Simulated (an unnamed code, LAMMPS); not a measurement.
# A ladder of settings on glassy 67P2O5-33MgO (mol %) (80 atoms), part 2 of 3

Aim: see how far forces, energy, pressure and gap of glassy 67P2O5-33MgO (mol %) (80 atoms) move when the settings change, and what each change costs. A setting counts as converged where the r.m.s. difference of forces stays under 1 % of the r.m.s. force.

unnamed code; Kohn-Sham DFT, PBE, PAW (set soft_2), plane waves.

The cell: 20 P, 5 Mg and 55 O. The quench rate of 25 K/ps is many orders above laboratory rates. The starting topology of bonds comes from the classical model. Sampling is at Γ alone, for a cell whose shortest periodic width is 11 Å.

So far. Step 4 (Cutoff 350 eV): Forces differ from the reference by 7.7 meV/Å r.m.s., 0.44 % of their size, within a tolerance of 1 %; the energy by +61 meV/atom, the pressure by -0.093 GPa and the gap by -0.0076 eV.

**5. Dispersion D3(BJ)+ATM**

Semilocal functionals miss long-range dispersion, so a term for it is added. Such a term doesn't depend on the density, so the levels stay.

This step: Kohn-Sham DFT, PBE+D3(BJ) with three-body term, PAW (set soft_2), plane waves (unnamed code).

input.yaml reads:

```yaml
crystal:
  lattice:
    - [10.5138, 0.0, 0.0]
    - [0.0, 10.5138, 0.0]
    - [0.0, 0.0, 10.5138]
  atoms:
    [... the 80 atom lines of step 3 ...]
kpoints:
  mp_grid: { grid: [1, 1, 1] }
hamiltonian:
  xc: pbe
  dispersion: d3bjatm
scf:
  occupations: { method: fixed }
output:
  forces: true
  stress: true
  populations: true
  dos:
    method: { smearing: { sigma: 0.1 } }
    de: 0.1
    projected: { site_lists: { Mg: [Mg], O: [O], P: [P] } }
  eigenvalues: true
```

Command:

```bash
$ dft run input.yaml --threads 4 --pin off --max-ram 8192MiB --backend cpu --events-out ev --progress --plain --runs-dir out
```

Numbers of over 12 decimals in the logs are rounded to 6 here.

Log:

```text
[...]
Crystal: 80 atoms, lattice volume = 1162.195 Å³
Basis set: ecut = 420 eV, 22743 PW (Γ), exchange–correlation on 144×144×144 points (8 copies of the dense FFT grid, shifted against one another)
Bands: 320, of which v1, the nominal top of the filled ones, is band 240 counted from 1 (239 counted from 0)
Symmetry: 1 space group operations
[...]
k-points: 1
[...]
SCF iter   1: F=—  HF=-55969.962839 eV  |F-HF|=—  |Δ(HF+E_count)|=         —  Δρ=4.98e-3  dr2=4.57e-1  ethr=1.77e-3  ⟨swp⟩=6.0  Hψ=1291  notcnv=0  defer=78
[...]
SCF iter   9: F=—  HF=-55969.824550 eV  |F-HF|=—  |Δ(HF+E_count)|=   9.02e-7  Δρ=5.85e-6  dr2=3.63e-7  ethr=3.14e-10  ⟨swp⟩=3.0  Hψ=543  notcnv=0  defer=78
SCF iter  10: F=-55969.824550 eV  HF=-55969.824550 eV  |F-HF|=1.18e-9  |Δ(HF+E_count)|=   5.09e-8  Δρ=2.40e-6  dr2=6.39e-8  ethr=2.08e-11  ⟨swp⟩=22.0  Hψ=2481  notcnv=0
SCF 1 converged in 10 iterations: F = -55969.824550 eV  dr2 = 6.39e-8
[...]
SCF converged after 10 iterations
Free energy (F): -55969.824550 eV
[...]
Internal energy: -55969.824550 eV  (E = F + TS)
E sigma→0 (E₀):  -55969.824550 eV
Fermi energy:    3.058275 eV
[...]
Σ components = -55969.824550   (vs F -55969.824550, Δ=0.00e0)
--- Forces (eV/Å), atoms counted from 1 ---
  atom   1  P      2.54632060     1.02094328    -0.61173947
  atom   2  P     -0.84232884     3.45872759    -3.49846815
  atom   3  P      4.34194240     4.14000247     0.34781109
  atom   4  P      4.99103987     4.41959795    -0.67911285
[...]
atom  80  O      0.42596068    -2.09402727    -1.21541364
  max |Σ_I F_I| component: 1.03e-4 eV/Å
--- Stress (GPa, compression-positive) ---
       -1.191478      -1.262535      -1.084377
       -1.262534      -1.075143       1.003148
       -1.084383       1.003150      -0.934723
  P = ⅓ Tr σ = -1.0671 GPa (-10.671 kbar)
--- Band table (eV) ---
[...]
--- Löwdin populations: 80 sites ---
  site symbol       q [e]
     0      P      2.8060
     1      P      2.8014
     2      P      2.7832
[...]
79      O      6.7480
  spilling = 0.016787 (of n_electrons = 480.000000)
```

The job ended after 18 s (4 threads of AMD EPYC 7R43, shared host; peak memory 1.4 GiB; 66 s of CPU time).

Forces differ from the reference by 8.5 meV/Å r.m.s., 0.49 % of their size; the pressure by -1.4 GPa.

**6. Functional BLYP**

BLYP pairs Becke exchange with LYP correlation, a common choice for molecules and liquids; it tends to underbind solids.

This step: Kohn-Sham DFT, BLYP, PAW (set soft_2), plane waves (unnamed code).

input.yaml, as its differences from that of step 5:

```diff
@@ -10,4 +10,3 @@
 hamiltonian:
-  xc: pbe
-  dispersion: d3bjatm
+  xc: blyp
 scf:
```

Log:

```text
[...]
Crystal: 80 atoms, lattice volume = 1162.195 Å³
Basis set: ecut = 420 eV, 22743 PW (Γ), exchange–correlation on 144×144×144 points (8 copies of the dense FFT grid, shifted against one another)
Bands: 320, of which v1, the nominal top of the filled ones, is band 240 counted from 1 (239 counted from 0)
Symmetry: 1 space group operations
[...]
k-points: 1
[...]
SCF iter   1: F=—  HF=-56163.433909 eV  |F-HF|=—  |Δ(HF+E_count)|=         —  Δρ=1.55e-2  dr2=2.15e0  ethr=1.77e-3  ⟨swp⟩=6.0  Hψ=1291  notcnv=0  defer=78
[...]
SCF iter  10: F=—  HF=-56162.740852 eV  |F-HF|=—  |Δ(HF+E_count)|=   1.93e-7  Δρ=3.19e-6  dr2=1.19e-7  ethr=2.68e-10  ⟨swp⟩=3.0  Hψ=436  notcnv=0  defer=75
SCF iter  11: F=-56162.740852 eV  HF=-56162.740852 eV  |F-HF|=2.39e-8  |Δ(HF+E_count)|=   5.69e-8  Δρ=2.15e-6  dr2=4.65e-8  ethr=2.08e-11  ⟨swp⟩=22.0  Hψ=2478  notcnv=0
SCF 1 converged in 11 iterations: F = -56162.740852 eV  dr2 = 4.65e-8
[...]
SCF converged after 11 iterations
Free energy (F): -56162.740852 eV
[...]
Internal energy: -56162.740852 eV  (E = F + TS)
E sigma→0 (E₀):  -56162.740852 eV
Fermi energy:    3.284201 eV
[...]
Σ components = -56162.740852   (vs F -56162.740852, Δ=0.00e0)
--- Forces (eV/Å), atoms counted from 1 ---
  atom   1  P      2.61747396     1.04495451    -0.61536258
  atom   2  P     -0.80842110     3.52018619    -3.54855091
  atom   3  P      4.35332344     4.09921058     0.37237049
  atom   4  P      4.93684799     4.43248252    -0.66629841
[...]
atom  80  O      0.41278933    -2.12843391    -1.24327979
  max |Σ_I F_I| component: 1.90e-4 eV/Å
--- Stress (GPa, compression-positive) ---
        1.530034      -1.298418      -1.080699
       -1.298419       1.588308       1.023163
       -1.080685       1.023159       1.562036
  P = ⅓ Tr σ = 1.5601 GPa (15.601 kbar)
--- Band table (eV) ---
[...]
--- Löwdin populations: 80 sites ---
  site symbol       q [e]
     0      P      2.7766
     1      P      2.7714
     2      P      2.7535
[...]
79      O      6.7605
  spilling = 0.016530 (of n_electrons = 480.000000)
```

Elapsed: 18 s, on 4 threads; peak memory 1.4 GiB.

Forces differ from the reference by 46 meV/Å r.m.s., 2.7 % of their size; the pressure by +1.2 GPa and the gap by +0.052 eV.

**7. Cutoff 250 eV**

A lower cutoff means fewer plane waves; the question is what that does to the forces. It goes from 420 to 250 eV.

This step: Kohn-Sham DFT, PBE, PAW (set soft_2), plane waves (unnamed code).

input.yaml, the sections that differ from step 6:

```yaml
hamiltonian:
  xc: pbe
output:
  forces: true
  stress: true
  populations: intrinsic
  dos:
    method: { smearing: { sigma: 0.08 } }
    de: 0.1
    projected: { site_lists: { Mg: [Mg], O: [O], P: [P] } }
  eigenvalues: true
basis:
  ecutwfc: "250 eV"
# crystal, kpoints, scf: as in step 6
```

Log:

```text
[...]
Crystal: 80 atoms, lattice volume = 1162.195 Å³
Basis set: ecut = 250 eV, 10395 PW (Γ), exchange–correlation on 120×120×120 points (8 copies of the dense FFT grid, shifted against one another)
Bands: 320, of which v1, the nominal top of the filled ones, is band 240 counted from 1 (239 counted from 0)
Symmetry: 1 space group operations
[...]
k-points: 1
[...]
SCF iter   1: F=—  HF=-55851.425627 eV  |F-HF|=—  |Δ(HF+E_count)|=         —  Δρ=5.22e-2  dr2=9.96e0  ethr=1.77e-3  ⟨swp⟩=6.0  Hψ=1265  notcnv=0  defer=78
[...]
SCF iter  11: F=-55848.893814 eV  HF=-55848.893815 eV  |F-HF|=3.32e-8  |Δ(HF+E_count)|=   1.03e-7  Δρ=2.70e-6  dr2=7.52e-8  ethr=2.08e-11  ⟨swp⟩=21.0  Hψ=2419  notcnv=0
SCF 1 converged in 11 iterations: F = -55848.893814 eV  dr2 = 7.52e-8
[...]
SCF converged after 11 iterations
Free energy (F): -55848.893814 eV
[...]
Internal energy: -55848.893814 eV  (E = F + TS)
E sigma→0 (E₀):  -55848.893814 eV
Fermi energy:    3.081495 eV
[...]
--- Forces (eV/Å), atoms counted from 1 ---
  atom   1  P      2.66693485     1.02361542    -0.74916912
  atom   2  P     -0.75170397     3.43366305    -3.61521262
  atom   3  P      4.42844647     3.91576874     0.35583737
  atom   4  P      4.79975345     4.47665455    -0.72848804
  atom   5  P      2.43624424    -4.38703296     4.64447069
  atom   6  P     -3.59932799    -1.30147519     2.31320975
  atom   7  P     -0.52511936     2.34387548     0.18476264
  atom   8  P      1.11872803    -3.21121664     0.40814784
  atom   9  P     -0.87220314    -2.16054219     3.08031021
  atom  10  P      2.42932018     1.50227985    -1.81086657
  atom  11  P     -2.23085572    -2.78317817    -0.71109345
  atom  12  P     -0.85641434    -4.50977495    -2.52010595
  atom  13  P     -5.07984968    -1.07912732    -0.98934012
  atom  14  P      0.66333563     2.22147994    -4.53898609
[...]
atom  79  O     -1.76238263    -1.58862334    -0.66663291
  atom  80  O      0.35349915    -2.37945547    -1.53576070
  max |Σ_I F_I| component: 2.41e-4 eV/Å
--- Stress (GPa, compression-positive) ---
        3.899592      -1.221671      -1.108928
       -1.221671       3.872681       0.843118
       -1.108934       0.843121       4.087435
  P = ⅓ Tr σ = 3.9532 GPa (39.532 kbar)
--- Band table (eV) ---
[...]
--- intrinsic populations: 80 sites ---
  site symbol       q [e]
     0      P      2.8079
     1      P      2.8024
     2      P      2.7839
[...]
79      O      6.8971
  spilling = -0.000000 (of n_electrons = 480.000000)
```

Wall time 11 s (4 threads); peak memory 0.85 GiB; 37 s of CPU time.

Forces differ from the reference by 268 meV/Å r.m.s., 16 % of their size, far over a tolerance of 1 %; the energy by +1393 meV/atom, the pressure by +3.6 GPa and the gap by -0.075 eV. The setting is coarser than the default on purpose.

**8. Functional revPBE**

This functional strengthens the gradient correction of exchange, which tends to weaken binding against PBE.

This step: Kohn-Sham DFT, revPBE, PAW (set soft_2), plane waves (unnamed code).

input.yaml, the sections that differ from step 7:

```yaml
hamiltonian:
  xc: revpbe
output:
  forces: true
  stress: true
  populations: true
  dos:
    method: { smearing: { sigma: 0.15 } }
    de: 0.1
    projected: { site_lists: { Mg: [Mg], O: [O], P: [P] } }
  eigenvalues: true
# crystal, kpoints, scf: as in step 7
# basis: removed
```

Log:

```text
[...]
Crystal: 80 atoms, lattice volume = 1162.195 Å³
Basis set: ecut = 420 eV, 22743 PW (Γ), exchange–correlation on 144×144×144 points (8 copies of the dense FFT grid, shifted against one another)
Bands: 320, of which v1, the nominal top of the filled ones, is band 240 counted from 1 (239 counted from 0)
Symmetry: 1 space group operations
[...]
k-points: 1
[...]
SCF iter   1: F=—  HF=-56087.766004 eV  |F-HF|=—  |Δ(HF+E_count)|=         —  Δρ=5.93e-3  dr2=5.79e-1  ethr=1.77e-3  ⟨swp⟩=6.0  Hψ=1291  notcnv=0  defer=78
[...]
SCF iter   9: F=—  HF=-56087.614703 eV  |F-HF|=—  |Δ(HF+E_count)|=   1.54e-6  Δρ=6.06e-6  dr2=3.87e-7  ethr=4.02e-10  ⟨swp⟩=3.0  Hψ=517  notcnv=0  defer=77
SCF iter  10: F=-56087.614703 eV  HF=-56087.614703 eV  |F-HF|=5.85e-9  |Δ(HF+E_count)|=   1.30e-7  Δρ=2.73e-6  dr2=7.75e-8  ethr=2.08e-11  ⟨swp⟩=22.0  Hψ=2457  notcnv=0
SCF 1 converged in 10 iterations: F = -56087.614703 eV  dr2 = 7.75e-8
[...]
SCF converged after 10 iterations
Free energy (F): -56087.614703 eV
[...]
Internal energy: -56087.614703 eV  (E = F + TS)
E sigma→0 (E₀):  -56087.614703 eV
Fermi energy:    3.208003 eV
[...]
Σ components = -56087.614703   (vs F -56087.614703, Δ=0.00e0)
--- Forces (eV/Å), atoms counted from 1 ---
  atom   1  P      2.58072726     1.05632987    -0.57216059
  atom   2  P     -0.85364003     3.52113712    -3.54648884
  atom   3  P      4.35325259     4.15469590     0.36084085
  atom   4  P      4.99084311     4.45217338    -0.68472364
[...]
atom  80  O      0.43369831    -2.13868911    -1.28856661
  max |Σ_I F_I| component: 1.47e-4 eV/Å
--- Stress (GPa, compression-positive) ---
        2.375898      -1.252734      -1.105084
       -1.252733       2.535296       1.031482
       -1.105090       1.031485       2.646276
  P = ⅓ Tr σ = 2.5192 GPa (25.192 kbar)
--- Band table (eV) ---
[...]
--- Löwdin populations: 80 sites ---
  site symbol       q [e]
     0      P      2.7972
     1      P      2.7928
     2      P      2.7746
[...]
79      O      6.7525
  spilling = 0.016748 (of n_electrons = 480.000000)
```

Run time: 18 s. Hardware: 4 threads; peak memory 1.4 GiB.

Forces differ from the reference by 53 meV/Å r.m.s., 3.1 % of their size; the pressure by +2.2 GPa and the gap by +0.011 eV.

**9. Accuracy high**

The program's preset is set to high. The cutoff stays at 420 eV, so this doesn't test the plane-wave basis.

This step: Kohn-Sham DFT, PBE, PAW (set soft_2), plane waves (unnamed code).

input.yaml, the sections that differ from step 8:

```yaml
hamiltonian:
  xc: pbe
output:
  forces: true
  stress: true
  populations: true
  dos:
    method: { smearing: { sigma: 0.08 } }
    de: 0.1
    projected: { site_lists: { Mg: [Mg], O: [O], P: [P] } }
  eigenvalues: true
accuracy: high
# crystal, kpoints, scf: as in step 8
```

Log:

```text
[...]
Crystal: 80 atoms, lattice volume = 1162.195 Å³
Basis set: ecut = 420 eV, 22743 PW (Γ), exchange–correlation on 162×162×162 points (8 copies of the dense FFT grid, shifted against one another)
Bands: 320, of which v1, the nominal top of the filled ones, is band 240 counted from 1 (239 counted from 0)
Symmetry: 1 space group operations
[...]
k-points: 1
[...]
SCF iter   1: F=—  HF=-55960.451215 eV  |F-HF|=—  |Δ(HF+E_count)|=         —  Δρ=4.98e-3  dr2=4.57e-1  ethr=1.77e-3  ⟨swp⟩=6.0  Hψ=1291  notcnv=0  defer=78
[...]
SCF iter  12: F=—  HF=-55960.312810 eV  |F-HF|=—  |Δ(HF+E_count)|=   4.93e-9  Δρ=4.90e-7  dr2=2.43e-9  ethr=1.72e-12  ⟨swp⟩=3.0  Hψ=544  notcnv=0
SCF iter  13: F=-55960.312810 eV  HF=-55960.312810 eV  |F-HF|=9.46e-11  |Δ(HF+E_count)|=  3.86e-10  Δρ=1.22e-7  dr2=1.69e-10  ethr=1.00e-12  ⟨swp⟩=5.0  Hψ=1107  notcnv=0
SCF 1 converged in 13 iterations: F = -55960.312810 eV  dr2 = 1.69e-10
[...]
SCF converged after 13 iterations
Free energy (F): -55960.312810 eV
[...]
Internal energy: -55960.312810 eV  (E = F + TS)
E sigma→0 (E₀):  -55960.312810 eV
Fermi energy:    3.058264 eV
[...]
Σ components = -55960.312810   (vs F -55960.312810, Δ=0.00e0)
--- Forces (eV/Å), atoms counted from 1 ---
  atom   1  P      2.55538337     1.03949645    -0.57233023
  atom   2  P     -0.85040476     3.49175112    -3.49771887
  atom   3  P      4.32454083     4.13292871     0.34282221
  atom   4  P      4.98269664     4.40838840    -0.66815658
[...]
atom  80  O      0.42441977    -2.08436091    -1.21215853
  max |Σ_I F_I| component: 1.14e-5 eV/Å
--- Stress (GPa, compression-positive) ---
        0.205686      -1.261982      -1.084731
       -1.261981       0.300395       0.994279
       -1.084736       0.994281       0.425879
  P = ⅓ Tr σ = 0.3107 GPa (3.107 kbar)
--- Band table (eV) ---
[...]
--- Löwdin populations: 80 sites ---
  site symbol       q [e]
     0      P      2.8060
     1      P      2.8014
     2      P      2.7832
[...]
79      O      6.7480
  spilling = 0.016787 (of n_electrons = 480.000000)
```

Wall time 24 s (4 threads); peak memory 1.5 GiB.

Forces differ from the reference by 0.015 meV/Å r.m.s., 9.0e-4 % of their size, well within a tolerance of 1 %.

**10. Another setting: crystal.symmetry.detect = false**

Changed here: crystal.symmetry.detect = false.

input.yaml, the sections that differ from step 9:

```yaml
crystal:
  lattice:
    - [10.5138, 0.0, 0.0]
    - [0.0, 10.5138, 0.0]
    - [0.0, 0.0, 10.5138]
  atoms:
    [... the 80 atom lines of step 3 ...]
  symmetry: { detect: false }
output:
  forces: true
  stress: true
  populations: intrinsic
  dos:
    method: { smearing: { sigma: 0.15 } }
    de: 0.1
    projected: { site_lists: { Mg: [Mg], O: [O], P: [P] } }
  eigenvalues: true
# kpoints, hamiltonian, scf: as in step 9
# accuracy: removed
```

Log:

```text
[...]
Crystal: 80 atoms, lattice volume = 1162.195 Å³
Basis set: ecut = 420 eV, 22743 PW (Γ), exchange–correlation on 144×144×144 points (8 copies of the dense FFT grid, shifted against one another)
Bands: 320, of which v1, the nominal top of the filled ones, is band 240 counted from 1 (239 counted from 0)
Symmetry: 1 space group operations
k-points: 1
[...]
SCF iter   1: F=—  HF=-55960.451099 eV  |F-HF|=—  |Δ(HF+E_count)|=         —  Δρ=4.98e-3  dr2=4.57e-1  ethr=1.77e-3  ⟨swp⟩=6.0  Hψ=1291  notcnv=0  defer=78
[...]
SCF iter   9: F=—  HF=-55960.312810 eV  |F-HF|=—  |Δ(HF+E_count)|=   9.02e-7  Δρ=5.85e-6  dr2=3.63e-7  ethr=3.14e-10  ⟨swp⟩=3.0  Hψ=543  notcnv=0  defer=78
SCF iter  10: F=-55960.312810 eV  HF=-55960.312810 eV  |F-HF|=1.16e-9  |Δ(HF+E_count)|=   5.09e-8  Δρ=2.40e-6  dr2=6.39e-8  ethr=2.08e-11  ⟨swp⟩=22.0  Hψ=2481  notcnv=0
SCF 1 converged in 10 iterations: F = -55960.312810 eV  dr2 = 6.39e-8
[...]
SCF converged after 10 iterations
Free energy (F): -55960.312810 eV
[...]
Internal energy: -55960.312810 eV  (E = F + TS)
E sigma→0 (E₀):  -55960.312810 eV
Fermi energy:    3.058275 eV
[...]
Σ components = -55960.312810   (vs F -55960.312810, Δ=0.00e0)
--- Forces (eV/Å), atoms counted from 1 ---
  atom   1  P      2.55539337     1.03952270    -0.57232666
  atom   2  P     -0.85038564     3.49173814    -3.49771971
  atom   3  P      4.32451883     4.13290697     0.34281961
  atom   4  P      4.98265740     4.40833511    -0.66816291
[...]
atom  80  O      0.42442829    -2.08436412    -1.21215926
  max |Σ_I F_I| component: 1.03e-4 eV/Å
--- Stress (GPa, compression-positive) ---
        0.205693      -1.261991      -1.084731
       -1.261990       0.300455       0.994281
       -1.084736       0.994283       0.425881
  P = ⅓ Tr σ = 0.3107 GPa (3.107 kbar)
--- Band table (eV) ---
[...]
--- intrinsic populations: 80 sites ---
  site symbol       q [e]
     0      P      2.8403
     1      P      2.8352
     2      P      2.8175
[...]
79      O      6.8795
  spilling = 0.000000 (of n_electrons = 480.000000)
```

Elapsed: 19 s, on 4 threads; peak memory 1.4 GiB; 70 s of CPU time.

Forces differ from the reference by 0 meV/Å r.m.s., 0 % of their size.

**11. All settings compared**

Each row is set against the plane-wave reference (Kohn-Sham DFT, PBE, PAW (set soft_2), plane waves; r.m.s. force component 1.72 eV/Å). Energies are set beside the reference only for runs with its functional, potentials and electron count. The program adds a Pulay correction for the finite basis to its stress, so pressure follows the cutoff otherwise than in a code without one. Times are for 4 threads of AMD EPYC 7R43, shared host. The reference's time includes grids, which some other runs skip.

| run | Δ force, r.m.s. (meV/Å) | share of r.m.s. force (%) | Δ energy (meV/atom) | Δ pressure (GPa) | Δ gap (eV) | cycles | time | host memory (GiB) |
| --- | --- | --- | --- | --- | --- | --- | --- | --- |
| reference | - | - | - | - | - | 10 | 21 s | 1.4 |
| cutoff 350 eV | 7.65 | 0.444 | 60.6 | -0.0933 | -0.0076 | 10 | 14 s | 1.2 |
| dispersion D3(BJ)+ATM | 8.53 | 0.495 | - | -1.38 | 0 | 10 | 18 s | 1.4 |
| functional BLYP | 45.9 | 2.66 | - | 1.25 | 0.0523 | 11 | 18 s | 1.4 |
| cutoff 250 eV | 268 | 15.6 | 1393 | 3.64 | -0.0747 | 11 | 11 s | 0.85 |
| functional revPBE | 53.2 | 3.09 | - | 2.21 | 0.0114 | 10 | 18 s | 1.4 |
| accuracy high | 0.015 | 9.0e-4 | 0 | 0 | 0 | 13 | 24 s | 1.5 |
| crystal.symmetry.detect = false | 0 | 0 | - | 0 | 0 | 10 | 19 s | 1.4 |

(Continued in part 3 of 3.)

[Logs are printed without paths, hosts, clocks, repeated set-up lines and the standing remarks that a program may print on its own settings, such as how far it seeks lower states.]

[Hosts, paths, dates, database ids (printed as entryN), source tags and the programs' standing remarks are cut or masked in the printed files.]
